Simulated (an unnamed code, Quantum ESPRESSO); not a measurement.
# Complex bands of NaF, rock salt type, lattice constant set to 4.629 Å, part 2 of 3

How good a tunnel barrier is NaF, rock salt type, lattice constant set to 4.629 Å?

Quantum ESPRESSO 7.5; plane-wave DFT, LDA, GBRV ultrasoft pseudopotentials; cross-check by the unnamed code with PAW datasets.

So far. Step 2 (SCF with pw.x): The run needed 9 iterations to bring the estimated error under 1e-09 Ry.

The structure was built from a prototype and need not be the compound's stable phase.

## (3) Complex bands with pwcond.x

Level of this step: complex band structure by pwcond; plane-wave DFT, LDA, GBRV ultrasoft pseudopotentials (Quantum ESPRESSO).

ikind = 0 solves one period of the crystal for all kz, real and complex, at each energy and k across. ewind and epsproj trim the two-dimensional plane-wave basis; nz1 sets the subslabs.

Contents of cbs.in:

```
&inputcond
  outdir = './out'
  prefixl = 'scf'
  band_file = 'cbs'
  ikind = 0
  ewind = 4.0
  epsproj = 1e-05
  nz1 = 7
  energy0 = 9.9
  denergy = -0.3
/
4
  0.00000000 0.00000000 1.00000000
  0.50000000 0.00000000 1.00000000
  0.50000000 0.50000000 1.00000000
  0.25000000 0.00000000 1.00000000
41
```

Command:

```
$ OMP_NUM_THREADS=1 mpirun -n 2 pwcond.x -in cbs.in > cbs.out
```

Log:

```text
[banner, memory and clock lines left out]
Program PWCOND v.7.5 starts

          URL

     ./out/scf.save/

     IMPORTANT: XC functional enforced from input :
     Exchange-correlation= PZ
                           (   1   1   0   0   0   0   0)
     Any further DFT definition will be discarded
     Please, verify this is what you really want

     Reading collected, re-writing distributed wavefunctions

===== INPUT FILE containing the left lead =====

     GEOMETRY:

     lattice parameter (alat)  =       6.1854  a.u.
     the volume                =     334.6788 (a.u.)^3
     the cross section         =      38.2597 (a.u.)^2
     l of the unit cell        =       1.4142 (alat)
     number of atoms/cell      =            4
     number of atomic types    =            2

     crystal axes: (cart. coord. in units of alat)
               a(1) = (  1.0000  0.0000  0.0000 )
               a(2) = (  0.0000  1.0000  0.0000 )
               a(3) = (  0.0000  0.0000  1.4142 )

   Cartesian axes

     site n.     atom                  positions (alat units)
          1        Na     tau(  1)=(  0.0000  0.0000  1.4142  )
          2        F      tau(  2)=(  0.5000  0.5000  1.4142  )
          3        Na     tau(  3)=(  0.5000  0.5000  0.7071  )
          4        F      tau(  4)=(  0.0000  0.0000  0.7071  )

     nr1s                      =           25
     nr2s                      =           25
     nr3s                      =           36
     nr1sx                     =           25
     nr2sx                     =           25
     nr3sx                     =           36
     nr1                       =           27
     nr2                       =           27
     nr3                       =           40
     nr1x                      =           27
     nr2x                      =           27
     nr3x                      =           40

 _______________________________
  Radii of nonlocal spheres:

     type       ibeta     ang. mom.          radius (alat units)
       Na         1         0                    0.3262
       Na         2         0                    0.3262
       Na         3         1                    0.3262
       Na         4         1                    0.3262
       Na         5         2                    0.3262
       F          1         0                    0.2283
       F          2         0                    0.2283
       F          3         1                    0.2283
       F          4         1                    0.2283
----- General information -----

----- Complex band structure calculation -----

     nrx                       =           25
     nry                       =           25
     nz1                       =            7

     energy0               =         9.9E+00
     denergy               =        -3.0E-01
     nenergy               =         41
     ecut2d                =         4.0E+01
     ewind                 =         4.0E+00
     epsproj               =         1.0E-05

     number of k_|| points=    4
                       cryst. coord.
        k(    1) = (   0.0000000   0.0000000), wk =   0.2500000
        k(    2) = (   0.5000000   0.0000000), wk =   0.2500000
        k(    3) = (   0.5000000   0.5000000), wk =   0.2500000
        k(    4) = (   0.2500000   0.0000000), wk =   0.2500000
----- Information about left lead -----

     nocros                   =           21
     noins                    =           21
     norb                     =           63
     norbf                    =           63
     nrz                      =           36

      iorb      type   ibeta   ang. mom.   m       position (alat)
        1        1       1        0        1   taunew(   1)=(  0.0000  0.0000  0.0000)
        2        1       2        0        1   taunew(   2)=(  0.0000  0.0000  0.0000)
        3        1       3        1        1   taunew(   3)=(  0.0000  0.0000  0.0000)
        4        1       3        1        2   taunew(   4)=(  0.0000  0.0000  0.0000)
        5        1       3        1        3   taunew(   5)=(  0.0000  0.0000  0.0000)
        6        1       4        1        1   taunew(   6)=(  0.0000  0.0000  0.0000)
        7        1       4        1        2   taunew(   7)=(  0.0000  0.0000  0.0000)
        8        1       4        1        3   taunew(   8)=(  0.0000  0.0000  0.0000)
        9        1       5        2        1   taunew(   9)=(  0.0000  0.0000  0.0000)
       10        1       5        2        2   taunew(  10)=(  0.0000  0.0000  0.0000)
       11        1       5        2        3   taunew(  11)=(  0.0000  0.0000  0.0000)
       12        1       5        2        4   taunew(  12)=(  0.0000  0.0000  0.0000)
       13        1       5        2        5   taunew(  13)=(  0.0000  0.0000  0.0000)
       14        2       1        0        1   taunew(  14)=(  0.5000  0.5000  0.0000)
       15        2       2        0        1   taunew(  15)=(  0.5000  0.5000  0.0000)
       16        2       3        1        1   taunew(  16)=(  0.5000  0.5000  0.0000)
       17        2       3        1        2   taunew(  17)=(  0.5000  0.5000  0.0000)
       18        2       3        1        3   taunew(  18)=(  0.5000  0.5000  0.0000)
       19        2       4        1        1   taunew(  19)=(  0.5000  0.5000  0.0000)
       20        2       4        1        2   taunew(  20)=(  0.5000  0.5000  0.0000)
       21        2       4        1        3   taunew(  21)=(  0.5000  0.5000  0.0000)
       22        1       1        0        1   taunew(  22)=(  0.5000  0.5000  0.7071)
       23        1       2        0        1   taunew(  23)=(  0.5000  0.5000  0.7071)
       24        1       3        1        1   taunew(  24)=(  0.5000  0.5000  0.7071)
       25        1       3        1        2   taunew(  25)=(  0.5000  0.5000  0.7071)
       26        1       3        1        3   taunew(  26)=(  0.5000  0.5000  0.7071)
       27        1       4        1        1   taunew(  27)=(  0.5000  0.5000  0.7071)
       28        1       4        1        2   taunew(  28)=(  0.5000  0.5000  0.7071)
       29        1       4        1        3   taunew(  29)=(  0.5000  0.5000  0.7071)
       30        1       5        2        1   taunew(  30)=(  0.5000  0.5000  0.7071)
       31        1       5        2        2   taunew(  31)=(  0.5000  0.5000  0.7071)
       32        1       5        2        3   taunew(  32)=(  0.5000  0.5000  0.7071)
       33        1       5        2        4   taunew(  33)=(  0.5000  0.5000  0.7071)
       34        1       5        2        5   taunew(  34)=(  0.5000  0.5000  0.7071)
       35        2       1        0        1   taunew(  35)=(  0.0000  0.0000  0.7071)
       36        2       2        0        1   taunew(  36)=(  0.0000  0.0000  0.7071)
       37        2       3        1        1   taunew(  37)=(  0.0000  0.0000  0.7071)
       38        2       3        1        2   taunew(  38)=(  0.0000  0.0000  0.7071)
       39        2       3        1        3   taunew(  39)=(  0.0000  0.0000  0.7071)
       40        2       4        1        1   taunew(  40)=(  0.0000  0.0000  0.7071)
       41        2       4        1        2   taunew(  41)=(  0.0000  0.0000  0.7071)
       42        2       4        1        3   taunew(  42)=(  0.0000  0.0000  0.7071)
       43        1       1        0        1   taunew(  43)=(  0.0000  0.0000  1.4142)
       44        1       2        0        1   taunew(  44)=(  0.0000  0.0000  1.4142)
       45        1       3        1        1   taunew(  45)=(  0.0000  0.0000  1.4142)
       46        1       3        1        2   taunew(  46)=(  0.0000  0.0000  1.4142)
       47        1       3        1        3   taunew(  47)=(  0.0000  0.0000  1.4142)
       48        1       4        1        1   taunew(  48)=(  0.0000  0.0000  1.4142)
       49        1       4        1        2   taunew(  49)=(  0.0000  0.0000  1.4142)
       50        1       4        1        3   taunew(  50)=(  0.0000  0.0000  1.4142)
       51        1       5        2        1   taunew(  51)=(  0.0000  0.0000  1.4142)
       52        1       5        2        2   taunew(  52)=(  0.0000  0.0000  1.4142)
       53        1       5        2        3   taunew(  53)=(  0.0000  0.0000  1.4142)
       54        1       5        2        4   taunew(  54)=(  0.0000  0.0000  1.4142)
       55        1       5        2        5   taunew(  55)=(  0.0000  0.0000  1.4142)
       56        2       1        0        1   taunew(  56)=(  0.5000  0.5000  1.4142)
       57        2       2        0        1   taunew(  57)=(  0.5000  0.5000  1.4142)
       58        2       3        1        1   taunew(  58)=(  0.5000  0.5000  1.4142)
       59        2       3        1        2   taunew(  59)=(  0.5000  0.5000  1.4142)
       60        2       3        1        3   taunew(  60)=(  0.5000  0.5000  1.4142)
       61        2       4        1        1   taunew(  61)=(  0.5000  0.5000  1.4142)
       62        2       4        1        2   taunew(  62)=(  0.5000  0.5000  1.4142)
       63        2       4        1        3   taunew(  63)=(  0.5000  0.5000  1.4142)
    k slab    z(k)  z(k+1)     crossing(iorb=1,norb)
    1   0.0000 0.0393 0.0393   111111111111111111111000000000000000000000000000000000000000000
    2   0.0393 0.0786 0.0393   111111111111111111111000000000000000000000000000000000000000000
    3   0.0786 0.1179 0.0393   111111111111111111111000000000000000000000000000000000000000000
    4   0.1179 0.1571 0.0393   111111111111111111111000000000000000000000000000000000000000000
    5   0.1571 0.1964 0.0393   111111111111111111111000000000000000000000000000000000000000000
    6   0.1964 0.2357 0.0393   111111111111111111111000000000000000000000000000000000000000000
    7   0.2357 0.2750 0.0393   111111111111100000000000000000000000000000000000000000000000000
    8   0.2750 0.3143 0.0393   111111111111100000000000000000000000000000000000000000000000000
    9   0.3143 0.3536 0.0393   111111111111100000000000000000000000000000000000000000000000000
   10   0.3536 0.3928 0.0393   000000000000000000000111111111111100000000000000000000000000000
   11   0.3928 0.4321 0.0393   000000000000000000000111111111111100000000000000000000000000000
   12   0.4321 0.4714 0.0393   000000000000000000000111111111111100000000000000000000000000000
   13   0.4714 0.5107 0.0393   000000000000000000000111111111111111111111000000000000000000000
   14   0.5107 0.5500 0.0393   000000000000000000000111111111111111111111000000000000000000000
   15   0.5500 0.5893 0.0393   000000000000000000000111111111111111111111000000000000000000000
   16   0.5893 0.6285 0.0393   000000000000000000000111111111111111111111000000000000000000000
   17   0.6285 0.6678 0.0393   000000000000000000000111111111111111111111000000000000000000000
   18   0.6678 0.7071 0.0393   000000000000000000000111111111111111111111000000000000000000000
   19   0.7071 0.7464 0.0393   000000000000000000000111111111111111111111000000000000000000000
   20   0.7464 0.7857 0.0393   000000000000000000000111111111111111111111000000000000000000000
   21   0.7857 0.8250 0.0393   000000000000000000000111111111111111111111000000000000000000000
   22   0.8250 0.8642 0.0393   000000000000000000000111111111111111111111000000000000000000000
   23   0.8642 0.9035 0.0393   000000000000000000000111111111111111111111000000000000000000000
   24   0.9035 0.9428 0.0393   000000000000000000000111111111111111111111000000000000000000000
   25   0.9428 0.9821 0.0393   000000000000000000000111111111111100000000000000000000000000000
   26   0.9821 1.0214 0.0393   000000000000000000000111111111111100000000000000000000000000000
   27   1.0214 1.0607 0.0393   000000000000000000000111111111111100000000000000000000000000000
   28   1.0607 1.0999 0.0393   000000000000000000000000000000000000000000111111111111100000000
   29   1.0999 1.1392 0.0393   000000000000000000000000000000000000000000111111111111100000000
   30   1.1392 1.1785 0.0393   000000000000000000000000000000000000000000111111111111100000000
   31   1.1785 1.2178 0.0393   000000000000000000000000000000000000000000111111111111111111111
   32   1.2178 1.2571 0.0393   000000000000000000000000000000000000000000111111111111111111111
   33   1.2571 1.2964 0.0393   000000000000000000000000000000000000000000111111111111111111111
   34   1.2964 1.3356 0.0393   000000000000000000000000000000000000000000111111111111111111111
   35   1.3356 1.3749 0.0393   000000000000000000000000000000000000000000111111111111111111111
   36   1.3749 1.4142 0.0393   000000000000000000000000000000000000000000111111111111111111111
 ngper, shell number =          121          20
 ngper, n2d =          121          79
---  E-Ef =    9.9000000  k =    0.0000000   0.0000000
---  ie =          1  ik =          1
 Nchannels of the left tip =            1
 Right moving states:
   k1(2pi/a)   k2(2pi/a)   E-Ef (eV)
  -0.3250982   0.0000000   9.9000000
 Left moving states:
   k1(2pi/a)   k2(2pi/a)   E-Ef (eV)
   0.3250979   0.0000000   9.9000000

---  E-Ef =    9.6000000  k =    0.0000000   0.0000000
---  ie =          2  ik =          1
 Nchannels of the left tip =            1
 Right moving states:
   k1(2pi/a)   k2(2pi/a)   E-Ef (eV)
  -0.3588810   0.0000000   9.6000000
 Left moving states:
   k1(2pi/a)   k2(2pi/a)   E-Ef (eV)
   0.3588807   0.0000000   9.6000000
[... further energies and points left out ...]
---  E-Ef =   -1.8000000  k =    0.2500000   0.0000000
---  ie =         40  ik =          4
 Nchannels of the left tip =            0
 Right moving states:
   k1(2pi/a)   k2(2pi/a)   E-Ef (eV)
 Left moving states:
   k1(2pi/a)   k2(2pi/a)   E-Ef (eV)

---  E-Ef =   -2.1000000  k =    0.2500000   0.0000000
---  ie =         41  ik =          4
 Nchannels of the left tip =            0
 Right moving states:
   k1(2pi/a)   k2(2pi/a)   E-Ef (eV)
 Left moving states:
   k1(2pi/a)   k2(2pi/a)   E-Ef (eV)

Note: The following floating-point exceptions are signalling: IEEE_UNDERFLOW_FLAG IEEE_DENORMAL
Note: The following floating-point exceptions are signalling: IEEE_UNDERFLOW_FLAG IEEE_DENORMAL
```

Read from the output:

| Property | Result |
| --- | --- |
| peak of the smallest κ at the zone centre | 0.504 Å⁻¹ |
| energy of the peak at the zone centre | 2.7 eV |
| peak of the smallest κ at (1/4, 0) | 0.826 Å⁻¹ |

K across = (0, 0) in the cell's reciprocal vectors; values within 0.0025 1/Å of each other count once, columns are sorted by size at each energy, a dash where no further value was kept. The Im kz of the slowest decaying states by energy, zero at the highest filled level of the SCF mesh:

| energy (eV) | decay 1 (Å⁻¹) | decay 2 (Å⁻¹) | decay 3 (Å⁻¹) |
| --- | --- | --- | --- |
| -2.10 | 0.702 | 1.60 | 1.98 |
| -1.80 | 0.627 | 1.56 | 1.96 |
| -1.20 | 0.674 | 1.11 | 1.77 |
| -0.90 | 0.776 | 0.889 | 1.81 |
| -0.30 | 0.874 | 1.86 | 1.86 |
| 0.00 | 0.905 | 1.84 | 1.87 |
| 0.30 | 0.261 | 0.608 | 0.929 |
| 0.90 | 0.404 | 0.897 | 0.965 |
| 1.20 | 0.441 | 0.974 | 0.979 |
| 1.50 | 0.468 | 0.991 | 1.03 |
| 2.10 | 0.497 | 1.01 | 1.11 |
| 2.40 | 0.503 | 1.02 | 1.14 |
| 3.00 | 0.5 | 1.03 | 1.19 |
| 3.30 | 0.492 | 1.03 | 1.20 |
| 3.60 | 0.479 | 1.03 | 1.22 |
| 4.20 | 0.44 | 1.04 | 1.24 |
| 4.50 | 0.411 | 1.04 | 1.25 |
| 4.80 | 0.376 | 1.04 | 1.25 |
| 5.40 | 0.273 | 1.04 | 1.26 |
| 5.70 | 0.19 | 1.03 | 1.26 |
| 6.30 | 1.03 | 1.26 | 1.31 |
| 6.60 | 1.03 | 1.26 | 1.28 |
| 6.90 | 1.02 | 1.25 | 1.26 |
| 7.50 | 1.01 | 1.19 | 1.26 |
| 7.80 | 1.01 | 1.16 | 1.25 |
| 8.10 | 1.00 | 1.12 | 1.25 |
| 8.70 | 0.993 | 1.05 | 1.24 |
| 9.00 | 0.987 | 1.01 | 1.24 |
| 9.60 | 0.928 | 0.975 | 1.22 |
| 9.90 | 0.884 | 0.968 | 1.22 |

K across = (0, 0) in the cell's reciprocal vectors. Re kz of states that move upwards against energy, zero at the highest filled level of the SCF mesh:

| energy (eV) | channel 1 (Å⁻¹) | channel 2 (Å⁻¹) | channel 3 (Å⁻¹) |
| --- | --- | --- | --- |
| -2.10 | - | - | - |
| -1.50 | - | - | - |
| -0.90 | -0.640 | - | - |
| -0.30 | -0.302 | 0.518 | 0.518 |
| 0.00 | -0.0174 | -0.0144 | -0.0141 |
| 0.30 | - | - | - |
| 0.90 | - | - | - |
| 1.20 | - | - | - |
| 1.80 | - | - | - |
| 2.40 | - | - | - |
| 3.00 | - | - | - |
| 3.60 | - | - | - |
| 4.20 | - | - | - |
| 4.80 | - | - | - |
| 5.40 | - | - | - |
| 6.00 | 0.0757 | - | - |
| 6.60 | 0.316 | - | - |
| 6.90 | 0.389 | - | - |
| 7.50 | 0.515 | - | - |
| 8.10 | 0.625 | - | - |
| 8.70 | -0.630 | - | - |
| 9.30 | -0.534 | - | - |
| 9.90 | -0.441 | - | - |

K across = (1/2, 0) in the cell's reciprocal vectors; values within 0.0025 1/Å of each other count once, columns are sorted by size at each energy, a dash where no further value was kept. The Im kz of the slowest decaying states by energy, zero at the highest filled level of the SCF mesh:

| energy (eV) | decay 1 (Å⁻¹) | decay 2 (Å⁻¹) | decay 3 (Å⁻¹) |
| --- | --- | --- | --- |
| -2.10 | 0.455 | 1.59 | 1.84 |
| -1.80 | 0.264 | 1.54 | 1.83 |
| -1.50 | 1.49 | 1.83 | 2.03 |
| -1.20 | 0.116 | 1.42 | 1.83 |
| -0.90 | 0.219 | 1.33 | 1.83 |
| -0.60 | 0.044 | 1.18 | 1.83 |
| -0.30 | 0.662 | 1.83 | - |
| 0.00 | 0.454 | 1.13 | 1.77 |
| 0.30 | 0.642 | 1.28 | 1.70 |
| 0.60 | 0.781 | 1.37 | 1.63 |
| 0.90 | 0.897 | 1.42 | 1.55 |
| 1.20 | 1 | 1.47 | 1.47 |
| 1.50 | 1.09 | 1.40 | 1.5 |
| 1.80 | 1.16 | 1.33 | - |
| 2.10 | 1.22 | 1.28 | 1.55 |
| 2.40 | 1.24 | 1.25 | 1.57 |
| 2.70 | 1.21 | 1.28 | 1.59 |
| 3.00 | 1.18 | 1.29 | 1.60 |
| 3.30 | 1.16 | 1.30 | 1.61 |
| 3.60 | 1.15 | 1.30 | 1.63 |
| 4.20 | 1.12 | 1.3 | 1.65 |
| 4.50 | 1.11 | 1.29 | 1.65 |
| 4.80 | 1.10 | 1.29 | 1.66 |
| 5.10 | 1.08 | 1.28 | 1.67 |
| 5.40 | 1.07 | 1.27 | 1.68 |
| 5.70 | 1.06 | 1.26 | 1.68 |
| 6.00 | 1.05 | 1.25 | 1.69 |
| 6.30 | 1.03 | 1.24 | 1.70 |
| 6.60 | 1.02 | 1.23 | 1.71 |
| 6.90 | 0.997 | 1.22 | 1.71 |
| 7.20 | 0.976 | 1.21 | 1.72 |
| 7.50 | 0.952 | 1.20 | 1.72 |
| 8.10 | 0.888 | 1.20 | 1.66 |
| 8.40 | 0.845 | 1.21 | 1.62 |
| 8.70 | 0.791 | 1.23 | 1.58 |
| 9.00 | 0.723 | 1.27 | 1.52 |
| 9.30 | 0.633 | 1.39 | 1.91 |
| 9.60 | 0.508 | 1.38 | 1.92 |
| 9.90 | 0.302 | 1.38 | - |

K across = (1/2, 1/2) in the cell's reciprocal vectors; values within 0.0025 1/Å of each other count once, columns are sorted by size at each energy, a dash where no further value was kept. Table of Im kz of the slowest decaying states by energy, zero at the highest filled level of the SCF mesh:

```
energy (eV)  decay 1 (Å⁻¹)  decay 2 (Å⁻¹)  decay 3 (Å⁻¹)
      -2.10          0.795          0.798           2.36
      -1.80          0.631          0.748           2.36
      -1.50           0.38          0.686           2.35
      -1.20          0.602           2.35           2.46
      -0.90          0.471           2.34           2.44
      -0.60           2.33           2.43              -
      -0.30          0.285          0.323           2.33
       0.00          0.494          0.516           2.32
       0.30          0.609           2.31           2.38
       0.60          0.671          0.693            2.3
       0.90          0.715          0.754           2.29
       1.20           0.75          0.802           2.28
       1.50          0.777           0.84           2.27
       1.80          0.798          0.872           2.26
       2.10          0.816          0.898           2.25
       2.40          0.831          0.919           2.24
       2.70          0.843          0.937           2.23
       3.00          0.852          0.952           2.22
       3.30           0.86          0.965           2.21
       3.60          0.866          0.975           2.19
       4.20          0.873           0.99           2.16
       4.50          0.874          0.995           2.14
       4.80          0.874          0.999           2.13
       5.10          0.873           1.00           2.11
       5.40          0.871           1.00           2.09
       5.70          0.867           1.00           2.08
       6.00          0.863           1.00           2.06
       6.30          0.857           1.00           2.04
       6.60           0.85          0.998           2.02
       6.90          0.842          0.995           2.00
       7.20          0.833          0.991           1.99
       7.50          0.823          0.986           1.97
       8.10          0.799          0.974           1.94
       8.40          0.785          0.968           1.92
       8.70           0.77           0.96           1.90
       9.00          0.753          0.952           1.88
       9.30          0.735          0.943           1.86
       9.60          0.715          0.934           1.83
       9.90          0.693          0.923           1.80
```

(Continued in part 3 of 3.)

[Logs are printed without paths, hosts, clocks, repeated set-up lines and the standing remarks that a program may print on its own settings, such as how far it seeks lower states.]

[Hosts, paths, dates, database ids (printed as entryN), source tags and the programs' standing remarks are cut or masked in the printed files.]

[Maps of the electrostatic potential energy from the unnamed code leave out the sawtooth potential of an applied field or a dipole correction, so their vacuum need not be flat; planar profiles and work functions include it.]
